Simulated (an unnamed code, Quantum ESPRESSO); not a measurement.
# Mode couplings of ScCo (Pm-3m) in a second program, part 4 of 7

Each step names its level of theory.

So far, highest frequency, solved or plainly interpolated (cm⁻¹): step 4 (phonons and couplings with ph.x: Methfessel–Paxton smearing …) 305. The relaxed cell has a = 3.072 Å (conventional setting).

### Step 6. Second program, linear response: Methfessel–Paxton smearing of 0.2 eV

Level of this step: DFT PBEsol, scalar-relativistic, plane waves, GBRV ultrasoft pseudopotentials (Quantum ESPRESSO).

ph.x gives each mode's frequency and linewidth; λ of a mode follows from Gaussian double-delta sums over the k mesh, here at four widths.

ph.in reads:

```
phonons and couplings
 &inputph
    prefix='x',
    outdir='./tmp',
    tr2_ph=1.0d-15,
    fildyn='x.dyn',
    fildvscf='dvscf',
    ldisp=.true.,
    nq1=2,
    nq2=2,
    nq3=2,
    electron_phonon='simple',
    el_ph_ngauss=0,
    el_ph_sigma=0.00734986,
    el_ph_nsigma=4,
    alpha_mix(1)=0.5,
    amass(1)=44.9559,
    amass(2)=58.9332,
 /
```

On the command line:

```console
$ OMP_NUM_THREADS=1 mpirun -n 4 ph.x -nk 4 -in ph.in > ph.x.log
```

Output:

```text
[banner, memory and clock lines left out]
Program PHONON v.7.5

     ./tmp/x.save/

     IMPORTANT: XC functional enforced from input :
     Exchange-correlation= PBESOL
                           (   1   4  10   8   0   0   0)
     Any further DFT definition will be discarded
     Please, verify this is what you really want

     G-vector sticks info

     Check: negative core charge=   -0.000030
     Reading collected, re-writing distributed wavefunctions in ./tmp/

     Dynamical matrices for ( 2, 2, 2)  uniform grid of q-points
     (   4 q-points):
       N         xq(1)         xq(2)         xq(3)
       1   0.000000000   0.000000000   0.000000000
       2   0.000000000   0.000000000  -0.500000000
       3   0.000000000  -0.500000000  -0.500000000
       4  -0.500000000  -0.500000000  -0.500000000

     Number and degeneracy of irreps per q-point
       N         xq(1)         xq(2)         xq(3)   N irreps
       1   0.000000000   0.000000000   0.000000000       2
        3   3
       2   0.000000000   0.000000000  -0.500000000       4
        1   2   1   2
       3   0.000000000  -0.500000000  -0.500000000       4
        1   1   2   2
       4  -0.500000000  -0.500000000  -0.500000000       2
        3   3

     Saving dvscf to file. Distribute only q points, not irreducible representations.

     Calculation of q =    0.0000000   0.0000000   0.0000000

     phonons and couplings

     bravais-lattice index     =            1
     lattice parameter (alat)  =       5.8055  a.u.
     unit-cell volume          =     195.6720 (a.u.)^3
     number of atoms/cell      =            2
     number of atomic types    =            2
     kinetic-energy cut-off    =      35.0000  Ry
     charge density cut-off    =     280.0000  Ry
     convergence threshold     =      1.0E-15
     beta                      =       0.5000
     number of iterations used =            4
     Exchange-correlation= PBESOL
                           (   1   4  10   8   0   0   0)

     celldm(1)=    5.80554  celldm(2)=    0.00000  celldm(3)=    0.00000
     celldm(4)=    0.00000  celldm(5)=    0.00000  celldm(6)=    0.00000

     crystal axes: (cart. coord. in units of alat)
               a(1) = (  1.0000  0.0000  0.0000 )
               a(2) = (  0.0000  1.0000  0.0000 )
               a(3) = (  0.0000  0.0000  1.0000 )

     reciprocal axes: (cart. coord. in units 2 pi/alat)
               b(1) = (  1.0000  0.0000  0.0000 )
               b(2) = (  0.0000  1.0000  0.0000 )
               b(3) = (  0.0000  0.0000  1.0000 )

     Atoms inside the unit cell:

     Cartesian axes

     site n.  atom      mass           positions (alat units)
        1  Sc     44.9559   tau(    1) = (    0.50000    0.50000    0.50000  )
        2  Co     58.9332   tau(    2) = (    0.00000    0.00000    0.00000  )

     Computing dynamical matrix for
                    q = (   0.0000000   0.0000000   0.0000000 )

     49 Sym.Ops. (with q -> -q+G )

     G cutoff =  239.0475  (  15515 G-vectors)     FFT grid: ( 32, 32, 32)
     G cutoff =  119.5237  (   5449 G-vectors)  smooth grid: ( 24, 24, 24)

     number of k points=    20  Methfessel-Paxton smearing, width (Ry)=  0.0147

     PseudoPot. # 1 for Sc read from file:
     ./pseudo/Sc.upf
     Pseudo is Ultrasoft + core correction, Zval = 11.0
     Using radial grid of  849 points,  6 beta functions with:
                l(1) =   0
                l(2) =   0
                l(3) =   1
                l(4) =   1
                l(5) =   2
                l(6) =   2
     Q(r) pseudized with  6 coefficients,  rinner =    1.200   1.200   1.200
                                                       1.200   1.200

     PseudoPot. # 2 for Co read from file:
     ./pseudo/Co.upf
     Pseudo is Ultrasoft + core correction, Zval = 17.0
     Using radial grid of  863 points,  6 beta functions with:
                l(1) =   0
                l(2) =   0
                l(3) =   1
                l(4) =   1
                l(5) =   2
                l(6) =   2
     Q(r) pseudized with  8 coefficients,  rinner =    1.200   1.200   1.200
                                                       1.200   1.200

     Mode symmetry, O_h (m-3m)  point group:

     Atomic displacements:
     There are    2 irreducible representations

     Representation     1      3 modes -  To be done

     Representation     2      3 modes -  To be done

     Alpha used in Ewald sum =   2.7000

     Representation #   1 modes #   1   2   3

     Self-consistent Calculation

     Pert. #  1: Fermi energy shift (Ry) =     0.0000E+00     0.0000E+00
     Pert. #  2: Fermi energy shift (Ry) =     0.0000E+00     0.0000E+00
     Pert. #  3: Fermi energy shift (Ry) =     0.0000E+00     0.0000E+00

      thresh= 1.000E-02 alpha_mix =  0.500 |ddv_scf|^2 =  2.306E-05

     Pert. #  1: Fermi energy shift (Ry) =     0.0000E+00     0.0000E+00
     Pert. #  2: Fermi energy shift (Ry) =     0.0000E+00     0.0000E+00
     Pert. #  3: Fermi energy shift (Ry) =     0.0000E+00     0.0000E+00

      thresh= 4.802E-04 alpha_mix =  0.500 |ddv_scf|^2 =  5.912E-07

     Pert. #  1: Fermi energy shift (Ry) =     0.0000E+00     0.0000E+00
     Pert. #  2: Fermi energy shift (Ry) =     0.0000E+00     0.0000E+00
     Pert. #  3: Fermi energy shift (Ry) =     0.0000E+00     0.0000E+00

      thresh= 7.689E-05 alpha_mix =  0.500 |ddv_scf|^2 =  3.436E-08

     Pert. #  1: Fermi energy shift (Ry) =     0.0000E+00     0.0000E+00
     Pert. #  2: Fermi energy shift (Ry) =     0.0000E+00     0.0000E+00
     Pert. #  3: Fermi energy shift (Ry) =     0.0000E+00     0.0000E+00

      thresh= 1.854E-05 alpha_mix =  0.500 |ddv_scf|^2 =  4.206E-10

     Pert. #  1: Fermi energy shift (Ry) =     0.0000E+00     0.0000E+00
     Pert. #  2: Fermi energy shift (Ry) =     0.0000E+00     0.0000E+00
     Pert. #  3: Fermi energy shift (Ry) =     0.0000E+00     0.0000E+00

      thresh= 2.051E-06 alpha_mix =  0.500 |ddv_scf|^2 =  1.570E-11

     Pert. #  1: Fermi energy shift (Ry) =     0.0000E+00     0.0000E+00
[...]
thresh= 3.962E-07 alpha_mix =  0.500 |ddv_scf|^2 =  2.070E-13

[...]
thresh= 4.550E-08 alpha_mix =  0.500 |ddv_scf|^2 =  4.081E-14

[...]
thresh= 2.020E-08 alpha_mix =  0.500 |ddv_scf|^2 =  5.333E-17

     End of self-consistent calculation

     Convergence has been achieved

     Representation #   2 modes #   4   5   6

     Self-consistent Calculation

[...]
thresh= 1.000E-02 alpha_mix =  0.500 |ddv_scf|^2 =  4.940E-06

[...]
thresh= 2.223E-04 alpha_mix =  0.500 |ddv_scf|^2 =  4.324E-08

[...]
k = 0.0000-0.5000-0.5000 (   680 PWs)   bands (ev):

[...]
k = 0.1667 0.1667 0.1667 (   687 PWs)   bands (ev):

[...]
k = 0.1667 0.1667 0.3333 (   693 PWs)   bands (ev):

[...]
k = 0.1667 0.1667-0.5000 (   682 PWs)   bands (ev):

[...]
k = 0.1667 0.3333 0.3333 (   679 PWs)   bands (ev):

[...]
k =-0.3333-0.1667-0.1667 (   693 PWs)   bands (ev):

[...]
k = 0.1667 0.3333-0.5000 (   682 PWs)   bands (ev):

[...]
k =-0.3333-0.1667-1.0000 (   688 PWs)   bands (ev):

[...]
k = 0.1667-0.5000-0.5000 (   692 PWs)   bands (ev):

[...]
k =-0.3333-1.0000-1.0000 (   687 PWs)   bands (ev):

[...]
k = 0.3333 0.3333 0.3333 (   675 PWs)   bands (ev):

[...]
k =-0.1667-0.1667-0.1667 (   687 PWs)   bands (ev):

[...]
k = 0.3333 0.3333-0.5000 (   674 PWs)   bands (ev):

[...]
k =-0.1667-0.1667-1.0000 (   696 PWs)   bands (ev):

[...]
k = 0.3333-0.5000-0.5000 (   676 PWs)   bands (ev):

[...]
k =-0.1667-1.0000-1.0000 (   695 PWs)   bands (ev):

[...]
8.5447  12.0191  12.0244  13.8175  13.8175  13.9241  16.4766  16.7333
    18.6044  18.6044  19.3571  22.1087  25.0632  25.0632  29.9557  31.2577

          k =-0.5000-0.5000-0.5000 (   672 PWs)   bands (ev):

   -79.4592 -42.9096 -42.9096 -42.9096 -33.5140 -12.5344 -12.5344 -12.5344
    13.0177  13.0177  13.0177  13.6783  13.6783  13.6783  14.5416  14.5416
    20.1586  20.1586  21.0763  23.5737  23.5737  23.5737  25.8168  25.8168

          k =-1.0000-1.0000-1.0000 (   691 PWs)   bands (ev):

   -79.4620 -42.8953 -42.8953 -42.8953 -33.6486 -12.2164 -12.2164 -12.2164
     8.0132  11.8090  11.8090  13.8587  13.8587  13.8587  16.7171  16.7171
    19.4453  19.4453  19.4453  23.7259  23.7259  23.7259  30.6322  30.6322

     the Fermi energy is    14.8097 ev

     Writing config to output data dir ./tmp/_ph0/x.q_4/x.save/ :
     XML data file

     phonons and couplings

     bravais-lattice index     =            1
     lattice parameter (alat)  =       5.8055  a.u.
     unit-cell volume          =     195.6720 (a.u.)^3
     number of atoms/cell      =            2
     number of atomic types    =            2
     kinetic-energy cut-off    =      35.0000  Ry
     charge density cut-off    =     280.0000  Ry
     convergence threshold     =      1.0E-15
     beta                      =       0.5000
     number of iterations used =            4
     Exchange-correlation= PBESOL
                           (   1   4  10   8   0   0   0)

     celldm(1)=    5.80554  celldm(2)=    0.00000  celldm(3)=    0.00000
     celldm(4)=    0.00000  celldm(5)=    0.00000  celldm(6)=    0.00000

     crystal axes: (cart. coord. in units of alat)
               a(1) = (  1.0000  0.0000  0.0000 )
               a(2) = (  0.0000  1.0000  0.0000 )
               a(3) = (  0.0000  0.0000  1.0000 )

     reciprocal axes: (cart. coord. in units 2 pi/alat)
               b(1) = (  1.0000  0.0000  0.0000 )
               b(2) = (  0.0000  1.0000  0.0000 )
               b(3) = (  0.0000  0.0000  1.0000 )

     Atoms inside the unit cell:

     Cartesian axes

     site n.  atom      mass           positions (alat units)
        1  Sc     44.9559   tau(    1) = (    0.50000    0.50000    0.50000  )
        2  Co     58.9332   tau(    2) = (    0.00000    0.00000    0.00000  )

     Computing dynamical matrix for
                    q = (  -0.5000000  -0.5000000  -0.5000000 )

     49 Sym.Ops. (with q -> -q+G )

     G cutoff =  239.0475  (  15515 G-vectors)     FFT grid: ( 32, 32, 32)
     G cutoff =  119.5237  (   5449 G-vectors)  smooth grid: ( 24, 24, 24)

     number of k points=    40  Methfessel-Paxton smearing, width (Ry)=  0.0147

     PseudoPot. # 1 for Sc read from file:
     ./pseudo/Sc.upf
     Pseudo is Ultrasoft + core correction, Zval = 11.0
     Using radial grid of  849 points,  6 beta functions with:
[...]
l(5) =   2
                l(6) =   2
     Q(r) pseudized with  6 coefficients,  rinner =    1.200   1.200   1.200
                                                       1.200   1.200

     PseudoPot. # 2 for Co read from file:
     ./pseudo/Co.upf
     Pseudo is Ultrasoft + core correction, Zval = 17.0
     Using radial grid of  863 points,  6 beta functions with:
                l(1) =   0
                l(2) =   0
                l(3) =   1
                l(4) =   1
                l(5) =   2
                l(6) =   2
     Q(r) pseudized with  8 coefficients,  rinner =    1.200   1.200   1.200
                                                       1.200   1.200

     Mode symmetry, O_h (m-3m)  point group:

     Atomic displacements:
     There are    2 irreducible representations

     Representation     1      3 modes -  To be done

     Representation     2      3 modes -  To be done

     Alpha used in Ewald sum =   2.7000

     Representation #   1 modes #   1   2   3

     Self-consistent Calculation

[...]
End of self-consistent calculation

     Convergence has been achieved

     Representation #   2 modes #   4   5   6

     Self-consistent Calculation

      thresh= 1.000E-02 alpha_mix =  0.500 |ddv_scf|^2 =  4.587E-05

      thresh= 6.773E-04 alpha_mix =  0.500 |ddv_scf|^2 =  1.292E-06

      thresh= 1.136E-04 alpha_mix =  0.500 |ddv_scf|^2 =  7.751E-08

      thresh= 2.784E-05 alpha_mix =  0.500 |ddv_scf|^2 =  2.917E-10

      thresh= 1.708E-06 alpha_mix =  0.500 |ddv_scf|^2 =  1.466E-12

      thresh= 1.211E-07 alpha_mix =  0.500 |ddv_scf|^2 =  1.733E-13

      thresh= 4.163E-08 alpha_mix =  0.500 |ddv_scf|^2 =  1.817E-15

      thresh= 4.263E-09 alpha_mix =  0.500 |ddv_scf|^2 =  3.943E-18

     End of self-consistent calculation

     Convergence has been achieved

     Number of q in the star =    1
     List of q in the star:
          1  -0.500000000  -0.500000000  -0.500000000

     Diagonalizing the dynamical matrix

     q = (   -0.500000000  -0.500000000  -0.500000000 )

 **************************************************************************
     freq (    1) =       5.218085 [THz] =     174.056584 [cm-1]
     freq (    2) =       5.218085 [THz] =     174.056584 [cm-1]
     freq (    3) =       5.218085 [THz] =     174.056584 [cm-1]
     freq (    4) =       8.328179 [THz] =     277.798138 [cm-1]
     freq (    5) =       8.328179 [THz] =     277.798138 [cm-1]
     freq (    6) =       8.328179 [THz] =     277.798138 [cm-1]
 **************************************************************************

     Mode symmetry, O_h (m-3m)  point group:

     freq (   1-   3) =        174.1  [cm-1]   --> T_1u G_15  G_4-
     freq (   4-   6) =        277.8  [cm-1]   --> T_2g G_25' G_5+

     Gaussian Broadening:   0.007 Ry, ngauss=   0
     DOS = 11.295326 states/spin/Ry/Unit Cell at Ef= 14.817272 eV
     double delta at Ef =  7.716661
[...]
Gaussian Broadening:   0.015 Ry, ngauss=   0
     DOS = 12.737821 states/spin/Ry/Unit Cell at Ef= 14.787044 eV
     double delta at Ef = 87.951967
[...]
Gaussian Broadening:   0.022 Ry, ngauss=   0
     DOS = 11.800777 states/spin/Ry/Unit Cell at Ef= 14.765934 eV
     double delta at Ef =103.947469
[...]
lambda(    5)=  0.0010   gamma=    0.75 GHz
     lambda(    6)=  0.0010   gamma=    0.75 GHz

     Gaussian Broadening:   0.029 Ry, ngauss=   0
     DOS = 10.730211 states/spin/Ry/Unit Cell at Ef= 14.748095 eV
     double delta at Ef =105.263305
     lambda(    1)=  0.0111   gamma=    3.11 GHz
     lambda(    2)=  0.0111   gamma=    3.11 GHz
     lambda(    3)=  0.0111   gamma=    3.11 GHz
     lambda(    4)=  0.0021   gamma=    1.48 GHz
     lambda(    5)=  0.0021   gamma=    1.48 GHz
     lambda(    6)=  0.0021   gamma=    1.48 GHz
```

This step gave:

```yaml
omega_log_against_width: 30.15, 22.32, 21.8, 21.71 meV, at widths 0.1 to 0.4 eV
```

As ph.x prints them, no sum rule imposed; at the zone centre the sum is no linewidth. Double-delta sums:

| q1 | q2 | q3 | star | mode | omega (meV) | lambda_q, sigma 0.1 eV | lambda_q, sigma 0.2 eV | lambda_q, sigma 0.3 eV | lambda_q, sigma 0.4 eV | half width at sigma 0.2 (meV) |
| --- | --- | --- | --- | --- | --- | --- | --- | --- | --- | --- |
| 0 | 0 | 0 | 1 | 1 | -2.174 | 0 | 0 | 0 | 0 | 0.001158 |
| 0 | 0 | 0 | 1 | 2 | -2.174 | 0 | 0 | 0 | 0 | 0.001158 |
| 0 | 0 | 0 | 1 | 3 | -2.174 | 0 | 0 | 0 | 0 | 0.001158 |
| 0 | 0 | 0 | 1 | 4 | 28.19 | 0.0044 | 0.009 | 0.0078 | 0.0075 | 0.02093 |
| 0 | 0 | 0 | 1 | 5 | 28.19 | 0.0044 | 0.009 | 0.0078 | 0.0075 | 0.02093 |
| 0 | 0 | 0 | 1 | 6 | 28.19 | 0.0044 | 0.009 | 0.0078 | 0.0075 | 0.02093 |
| 0 | 0 | 0.5 | 3 | 1 | 17.83 | 0.0049 | 0.022 | 0.0243 | 0.031 | 0.0206 |
| 0 | 0 | 0.5 | 3 | 2 | 17.83 | 0.0049 | 0.022 | 0.0243 | 0.031 | 0.0206 |
| 0 | 0 | 0.5 | 3 | 3 | 21.24 | 0.0067 | 0.0196 | 0.0213 | 0.0226 | 0.02605 |
| 0 | 0 | 0.5 | 3 | 4 | 21.24 | 0.0067 | 0.0196 | 0.0213 | 0.0226 | 0.02605 |
| 0 | 0 | 0.5 | 3 | 5 | 22.88 | 0.0013 | 0.0018 | 0.0023 | 0.0042 | 0.00273 |
| 0 | 0 | 0.5 | 3 | 6 | 37.79 | 0.1517 | 0.0763 | 0.0588 | 0.0561 | 0.3206 |
| 0 | 0.5 | 0.5 | 3 | 1 | 17.54 | 0.0215 | 0.0793 | 0.07 | 0.0656 | 0.07171 |
| 0 | 0.5 | 0.5 | 3 | 2 | 18.1 | 0.0118 | 0.0267 | 0.0239 | 0.0208 | 0.02577 |
| 0 | 0.5 | 0.5 | 3 | 3 | 18.1 | 0.0118 | 0.0267 | 0.0239 | 0.0208 | 0.02577 |
| 0 | 0.5 | 0.5 | 3 | 4 | 23.73 | 0.0011 | 0.0058 | 0.007 | 0.0081 | 0.009595 |
| 0 | 0.5 | 0.5 | 3 | 5 | 35.42 | 3.00e-4 | 0.0016 | 0.0016 | 0.0018 | 0.005914 |
| 0 | 0.5 | 0.5 | 3 | 6 | 35.42 | 3.00e-4 | 0.0016 | 0.0016 | 0.0018 | 0.005914 |
| 0.5 | 0.5 | 0.5 | 1 | 1 | 21.58 | 5.00e-4 | 0.0063 | 0.0081 | 0.0111 | 0.008644 |
| 0.5 | 0.5 | 0.5 | 1 | 2 | 21.58 | 5.00e-4 | 0.0063 | 0.0081 | 0.0111 | 0.008644 |
| 0.5 | 0.5 | 0.5 | 1 | 3 | 21.58 | 5.00e-4 | 0.0063 | 0.0081 | 0.0111 | 0.008644 |
| 0.5 | 0.5 | 0.5 | 1 | 4 | 34.44 | 0 | 7.00e-4 | 0.001 | 0.0021 | 0.002399 |
| 0.5 | 0.5 | 0.5 | 1 | 5 | 34.44 | 0 | 7.00e-4 | 0.001 | 0.0021 | 0.002399 |
| 0.5 | 0.5 | 0.5 | 1 | 6 | 34.44 | 0 | 7.00e-4 | 0.001 | 0.0021 | 0.002399 |

Mean over the q mesh without its centre; few wavevectors enter, so none of the widths can be taken as converged. Coupling constant λ, lambda against Gaussian width:

| Gaussian width (eV) | coupling constant λ, lambda |
| --- | --- |
| 0.100 | 0.0958 |
| 0.200 | 0.133 |
| 0.300 | 0.124 |
| 0.400 | 0.128 |

λ runs from 0.0958 at 0.1 eV to 0.128 at 0.4 eV.

[end of part 4 of 7]

[Logs are printed without paths, hosts, clocks, repeated set-up lines and the standing remarks that a program may print on its own settings, such as how far it seeks lower states.]

[Hosts, paths, dates, database ids (printed as entryN), source tags and the programs' standing remarks are cut or masked in the printed files.]
